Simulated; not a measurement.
# Collinear magnetic orders of free-standing square Fe monolayer, spacing 2.394 A

Does free-standing square Fe monolayer, spacing 2.394 A prefer parallel or opposed moments?

Calculated with an electronic-structure code; LDA; plane-wave spin-polarised DFT, collinear, PAW, self-consistent single point; PAW set soft_1.

This is a report of a sequence of runs, with most program output left out.

### Step 1. Starting point

The cell holds 1 atom: 1 Fe. Cell: a = 2.394 Å, b = 2.394 Å, c = 14.000 Å, α = 90.0°, β = 90.0°, γ = 90.0°. model lattice. Vacuum lies along c.

Structure file:

```cif
data_structure
_symmetry_space_group_name_H-M 'P 1'
_symmetry_Int_Tables_number 1
_cell_length_a 2.3940
_cell_length_b 2.3940
_cell_length_c 14.0000
_cell_angle_alpha 90.000
_cell_angle_beta 90.000
_cell_angle_gamma 90.000
_cell_volume 80.24
loop_
_atom_site_label
_atom_site_type_symbol
_atom_site_fract_x
_atom_site_fract_y
_atom_site_fract_z
_atom_site_occupancy
Fe1 Fe 0.00000 0.00000 0.50000 1
```

### Step 2. Start 1: ferro +

The first start has every moment pointing the same way.

input.yaml reads:

```yaml
crystal:
  lattice:
    - [2.394, 0.0, 0.0]
    - [0.0, 2.394, 0.0]
    - [0.0, 0.0, 14.0]
  atoms:
    - { symbol: Fe, position: [0.0, 0.0, 0.5], spin: 2.8 }
magnetization:
  spin_polarized: true
kpoints:
  mp_grid: { grid: [16, 16, 1] }
hamiltonian:
  xc: lda
  pseudopotentials: { kind: paw, paw: { folder: soft_1 }, xc_functional: pbe }
scf:
  occupations: { method: fermi_dirac, width: 0.15 }
  lower_state_search: "off"
checkpoint:
  write: ground.run
  compress: false
  write_wavefunctions: false
  write_every: 100000
```

On the command line:

```console
$ dft run input.yaml --threads 4 --pin off --max-ram 8192MiB --backend cpu --events-out ev --progress --plain --runs-dir out
```

Run time: 2.8 s. Hardware: 4 threads of Arm Neoverse V2, shared host; peak memory 0.34 GiB.

Site moment by atom:

```tsv
atom	site moment (μB)
Fe1	2.72
```

The run ends ferromagnetic, with moments up to 2.72 μB.

### Step 3. Order 2, typed as antiferro q=(1/2,1/2,0) +−

Wavevectors q are in fractions of the reciprocal vectors of the first cell as typed.

Now an order with opposed moments, at the same cutoff and smearing.

The cell is doubled to 2 atoms to hold this order.

input.yaml, the sections that differ from step 2:

```yaml
crystal:
  lattice:
    - [4.788, 0.0, 0.0]
    - [2.394, 2.394, 0.0]
    - [0.0, 0.0, 14.0]
  atoms:
    - { symbol: Fe, position: [0.0, 0.0, 0.5], spin: 2.8 }
    - { symbol: Fe, position: [0.5, 0.0, 0.5], spin: -2.8 }
kpoints:
  mp_grid: { grid: [8, 16, 1] }
# magnetization, hamiltonian, scf, checkpoint: as in step 2
```

Elapsed: 3.6 s, on 4 threads; peak memory 0.48 GiB; 12 s of CPU time.

Site moment by atom:

```tsv
atom	site moment (μB)
Fe1	2.24
Fe2	-2.24
```

The run ends antiferromagnetic, with moments up to 2.24 μB, 254 meV an atom above the first run in free energy.

### Step 4. Order 3, typed as antiferro q=(0,1/2,0) +−

A self-consistent run from these starting moments shows which magnetic state they lead to.

The cell is doubled to 2 atoms to hold this order.

This run holds the same structure in another cell (a 4.788 → 2.394 Å, b 3.386 → 4.788 Å, γ 45.0 → 90.0°).

input.yaml, the sections that differ from step 3:

```yaml
crystal:
  lattice:
    - [2.394, 0.0, 0.0]
    - [0.0, 4.788, 0.0]
    - [0.0, 0.0, 14.0]
  atoms:
    - { symbol: Fe, position: [0.0, 0.0, 0.5], spin: 2.8 }
    - { symbol: Fe, position: [0.0, 0.5, 0.5], spin: -2.8 }
kpoints:
  mp_grid: { grid: [16, 8, 1] }
# magnetization, hamiltonian, scf, checkpoint: as in step 3
```

The job ended after 4.9 s (4 threads; peak memory 0.53 GiB; 17 s of CPU time).

Site moment by atom:

```tsv
atom	site moment (μB)
Fe1	2.45
Fe2	-2.45
```

The run ends antiferromagnetic, with moments up to 2.45 μB, 123 meV an atom above the first run in free energy.

### Step 5. The states side by side

Lowest of the starts tried; no proof of the ground state. Ranking, by row:

```tsv
typed order	final state	order kept	energy over the lowest (meV an atom)	energy (meV a magnetic atom)	largest moment (μB)	net moment (μB a cell)	atoms
ferro +	ferromagnetic	yes	0	0	2.718	2.861	1
antiferro q=(0,1/2,0) +-	antiferromagnetic	yes	122.8	122.8	2.448	0	2
antiferro q=(1/2,1/2,0) +-	antiferromagnetic	yes	253.7	253.7	2.235	0	2
```

### Step 6. Against a Heisenberg model

Couplings from a run on the lowest state (constrained moments), the nearest shells, then any above a tenth of the largest J:

```tsv
pair	distance (Å)	mean J (meV)	range within the shell (meV)
Fe–Fe	2.39	30.4	0
Fe–Fe	3.39	-5.01	0
Fe–Fe	4.79	-8.38	0
```

With E = −Σ J e·e over ordered pairs, summed pair by pair out to 5.35 Å, the orders cost (meV a magnetic atom):

```tsv
typed order	self-consistent	from the couplings
ferro +	0.0	0.0
antiferro q=(0,1/2,0) +-	122.8	81.3
antiferro q=(1/2,1/2,0) +-	253.7	242.9
```

### Step 7. Results

```yaml
lowest_state_found: ferromagnetic (typed ferro +)
largest_site_moment_in_that_state: 2.72 μB
net_moment_a_cell_in_that_state: 2.86 μB
next_state: antiferromagnetic, 123 meV a magnetic atom higher
```

Of the runs that finished, the ferromagnetic state from the start «ferro +» lies lowest, with moments up to 2.72 μB, 123 meV a magnetic atom below the next, an antiferromagnetic state. The couplings rank the orders as the self-consistent runs do; the largest miss is 41.5 meV, on an order at 123 meV. These are free energies at a smearing of 0.15 eV; extrapolated to zero width the step to the next state is 151 meV a magnetic atom.

Caveats: Only free energies at a smearing of 0.15 eV are compared; with states at the Fermi level the differences shift at zero width. Only 3 distinct end states were reached, which is no proof of the ground state: further patterns and wavevectors are not in the ranking. The program's own search for lower states was off in the run that this rests on.

[Logs and program files are shortened in this print: banners, set-up blocks, solver, clock and traceback lines can be left out without a mark of their own.]

[Logs are printed without paths, hosts, clocks, repeated set-up lines and the standing remarks that a program may print on its own settings, such as how far it seeks lower states.]

[Hosts, paths, dates, database ids (printed as entryN), source tags and the programs' standing remarks are cut or masked in the printed files.]

[Where a cell is said to come from a database of computed structures, the database is the Materials Project.]
